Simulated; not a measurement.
# Kane's tunnelling exponent for hypothetical TlInBr₆ along the normal of (001)

In a reverse-biased tunnel diode, or a tunnel transistor that is switched on, electrons pass from the valence band on one side of a junction to the conduction band on the other through the forbidden gap. The field at which this becomes likely decides whether a material can carry a useful tunnel current. Kane's formula estimates it from the gap and two effective masses. We derive it for zero parallel momentum and apply it to TlInBr₆, a hypothetical compound obtained by putting In for Ga and Br for F in the TlGaF₆ structure, space group R-3. Its structure was relaxed, but its stability was not tested.

## From two coupled bands to the exponent

Let the valence edge lie at energy 0 and the conduction edge at E_g, both at the zone centre. We keep only these two states and couple them by a term Pk, linear in the wavevector k along the normal. More distant bands and the free-electron kinetic term are dropped. The two-by-two eigenvalue equation is then

E(E − E_g) = P²k².

Close to either edge this is a parabola of mass m, with P² = ħ²E_g/2m. At an energy δ outside the gap, above the conduction edge or below the valence edge, it reads

δ(1 + δ/E_g) = ħ²k²/2m.

Inside the gap k is imaginary, k = iκ, and the wave decays according to

ħ²κ²/2m = E(E_g − E)/E_g.

The model gives both edges the same mass, whereas a real crystal has m_c and m_v. We choose m so that the separation of the two bands grows correctly with k². This requires 2/m = 1/m_c + 1/m_v = 1/m_r, or m = 2m_r.

In a uniform field F the edges tilt. An electron of fixed total energy, measured from the local valence edge, moves from E = 0 to E = E_g over the distance

w = E_g/eF.

If the potential varies slowly, the WKB approximation gives the transmission, without its prefactor, as

T = exp(−2∫κ dz).

With dz = dE/eF the exponent becomes −(2/eF) I, where I = ∫κ dE is taken over the gap. The dispersion gives

I = √(2m/ħ²E_g) ∫√(E(E_g − E)) dE.

The substitution E = (E_g/2)(1 − cos θ) turns the remaining integral into (E_g²/4)∫sin²θ dθ from 0 to π. This equals πE_g²/8, the area of a half disc of diameter E_g. With m = 2m_r,

I = π√(m_r E_g³)/(4ħ),

T = exp(−B/F), with B = 2I/e = π√(m_r E_g³)/(2ħe).

## The numbers for TlInBr₆

The gap and one propagating state in each band come from density-functional calculations in the local density approximation (LDA).

| quantity | symbol | value | unit | origin |
| --- | --- | --- | --- | --- |
| gap between the two band edges, from the levels of the ground-state run; both lie at this parallel wavevector | E_g | 0.5211 | eV | computed [1] |
| energy above the conduction edge of a propagating state of the lightest conduction band | δ_c | 0.1289 | eV | computed [1] |
| its wavevector along the normal, counted from the extremum at the zone centre | k_c | 0.09962 | 1/Å | computed [1] |
| energy below the valence edge of a propagating state of the lightest valence band | δ_v | 0.1000 | eV | computed [1] |
| its wavevector along the normal, counted from the extremum at the zone centre | k_v | 0.06713 | 1/Å | computed [1] |
| field in the junction | F | 0.53 | MV/cm | chosen condition |

[1] Computed: unnamed code, LDA DFT, plane waves, PAW files; complex bands by layer matching along the plane's normal.

Constants: ħ^2/2m_0 = 3.81 eV Å².

The dispersion outside the gap, solved for the mass in units of m₀, is

m = (ħ²/2m₀)k²/[δ(1 + δ/E_g)].

For the conduction band,

m_c = 3.810 × 0.09962²/[0.1289 × (1 + 0.1289/0.5211)] = 0.2352 m₀.

For the valence band,

m_v = 3.810 × 0.06713²/[0.1000 × (1 + 0.1000/0.5211)] = 0.1441 m₀.

The reduced mass is

m_r = 0.2352 × 0.1441/(0.2352 + 0.1441) = 0.08935 m₀.

With masses in units of m₀, the area under the model loop is

I = (π/8)√[2m_r E_g³/(ħ²/2m₀)] = (π/8)√(2 × 0.08935 × 0.5211³/3.810) = 0.03199 eV/Å.

The root has the unit √(eV³/(eV Å²)) = eV/Å, as it should. Dividing by e turns eV/Å into V/Å, and 1 V/Å is 100 MV/cm:

B = 2 × 0.03199 × 100 = 6.398 MV/cm.

At the chosen field of 0.53 MV/cm, the tunnelling distance and the transmission are

w = (0.5211/0.53) × 100 = 98.3 Å,

T = exp(−6.398/0.53) = 5.72×10⁻⁶.

## The area under the computed loop

A fuller calculation finds κ at each energy by matching the wavefunctions from layer to layer, without assuming two bands.

The computed evanescent branch across the gap (computed: unnamed code, LDA DFT, plane waves, PAW files; complex bands by layer matching along the plane's normal):

| E above the valence edge (eV) | κ (1/Å) |
| --- | --- |
| 0.05000 | 0.04263 |
| 0.1000 | 0.05758 |
| 0.1500 | 0.06698 |
| 0.2000 | 0.07287 |
| 0.2500 | 0.07590 |
| 0.3000 | 0.07623 |
| 0.3500 | 0.07362 |
| 0.4000 | 0.06740 |
| 0.4500 | 0.05583 |
| 0.5000 | 0.03268 |

We number the tabulated values κ₁ to κ₁₀ and join them by trapezoids. From each edge to the nearest point κ rises as a square root, which contributes two thirds of κ times the distance. The last point lies about 0.021 eV below the conduction edge, so

I_ref = 0.05 × (κ₁/2 + κ₂ + … + κ₉ + κ₁₀/2) + (2/3) × 0.05 × κ₁ + (2/3) × (0.5211 − 0.5000) × κ₁₀ = 0.03108 eV/Å.

The corresponding field and transmission are

B_ref = 2 × 0.03108 × 100 = 6.216 MV/cm,

T_ref = exp(−6.216/0.53) = 8.06×10⁻⁶.

| step | symbol | value | unit |
| --- | --- | --- | --- |
| conduction mass at the edge | m_c | 0.2352 | m₀ |
| valence mass at the edge | m_v | 0.1441 | m₀ |
| reduced mass | m_r | 0.08935 | m₀ |
| area under the model loop | I | 0.03199 | eV/Å |
| Kane's field, with 1 V/Å = 100 MV/cm | B | 6.398 | MV/cm |
| tunnelling distance | w | 98.3 | Å |
| transmission | T | 5.72×10⁻⁶ | – |
| area under the computed loop | I_ref | 0.03108 | eV/Å |

| quantity | model | reference value | unit | model less reference |
| --- | --- | --- | --- | --- |
| Kane's field B; reference: twice the area under the computed loop | 6.398 | 6.216 (a) | MV/cm | +0.18 (+2.9 %) |
| transmission at the chosen field; reference: WKB over the computed loop | 5.72×10⁻⁶ | 8.06×10⁻⁶ (a) | – | −2.34×10⁻⁶ (−29 %) |

(a) Full calculation, as in [1].

## Where the difference comes from

Part of the 2.9 % belongs to the reference. The loop is concave, so the trapezoids lie beneath it. Their shortfall is about h²/12 times the fall in slope between the first and last points, where h is the spacing of 0.05 eV. The model loop has the slope (κ/2)[1/E − 1/(E_g − E)], which gives roughly 0.4 and −0.7 per eV Å at those points. The shortfall is therefore about 2×10⁻⁴ eV/Å, a little under one per cent of the area.

The other two per cent can be traced to the masses. Solving the dispersion inside the gap for m at the tabulated points gives about 0.15 m₀ at 0.05 eV, 0.17 m₀ at 0.25 eV and 0.19 m₀ at 0.45 eV. The model holds m constant at 2m_r, about 0.18 m₀. The computed states on both sides of the conduction edge lead to a mass between 0.20 and 0.21 m₀ there, so the value of 0.2352 m₀, taken from a state well above that edge, is too heavy. This raises B by about 3 %, and a slightly light valence mass takes back about 1 %. An offset between the energy scales of the edges and the propagating states isn't the cause: in the full calculation the branches meet both edges to within about 1 meV, whereas a shift of some 15 meV would be needed to explain the conduction mass.

The small error in B is multiplied by B/F, about 12, in the logarithm of T, which is why the transmission misses by 29 %. The agreement is also favoured by selection, since only crystals whose real and evanescent branches join smoothly were kept.

## What this says about a device

At the chosen field, Kane's formula lets about six electrons in a million cross the gap at each attempt, and the computed loop about eight. These figures can't be carried over to a real crystal, because the estimate and the reference share the same gap, and LDA gaps are usually too small. At fixed masses B grows as E_g^(3/2). At fixed coupling P the masses grow with the gap, and B grows as E_g². If the true gap were twice as wide, B would be three to four times larger and T would fall by roughly ten to sixteen powers of ten. Spin-orbit coupling, left out here, matters for elements this heavy: it splits and shifts the band edges, so the gap and the masses of a real crystal would differ.

## Range of validity

- **Field:** The formula needs F well below B, so that the exponent is large. As F approaches B, the neglected prefactor matters and the WKB picture of a weakly transmitting barrier fails.
- **Size and doping:** The high-field region must be longer than w and drop more than E_g/e. Doping must be heavy enough to produce the field, but it also makes the field non-uniform and adds band tails and traps. In very thin films, confinement widens the gap.
- **Temperature and coupling:** Temperature enters the exponent only through the gap and the masses. Phonon-assisted and trap-assisted tunnelling add to the direct path, and they take over at low fields, in defective material, or where an indirect gap lies below the direct one.
- **Parallel momentum:** A current requires a prefactor and a sum over parallel momenta. Away from the extremum the effective gap is wider and the transmission smaller.

Measured cost of this study's runs, whether or not they are used above (LDA, TlInBr6, 8 atoms, cutoff 420 eV), all on 2 threads of Intel Xeon 6975P-C (Granite Rapids), shared host:

| run | k-mesh | wall time |
| --- | --- | --- |
| cell relaxation | 4×4×4 | 12 s |
| SCF and bands | 4×4×4 | 14 s |
| SCF and transmission | 6×6×6 | 60 s |
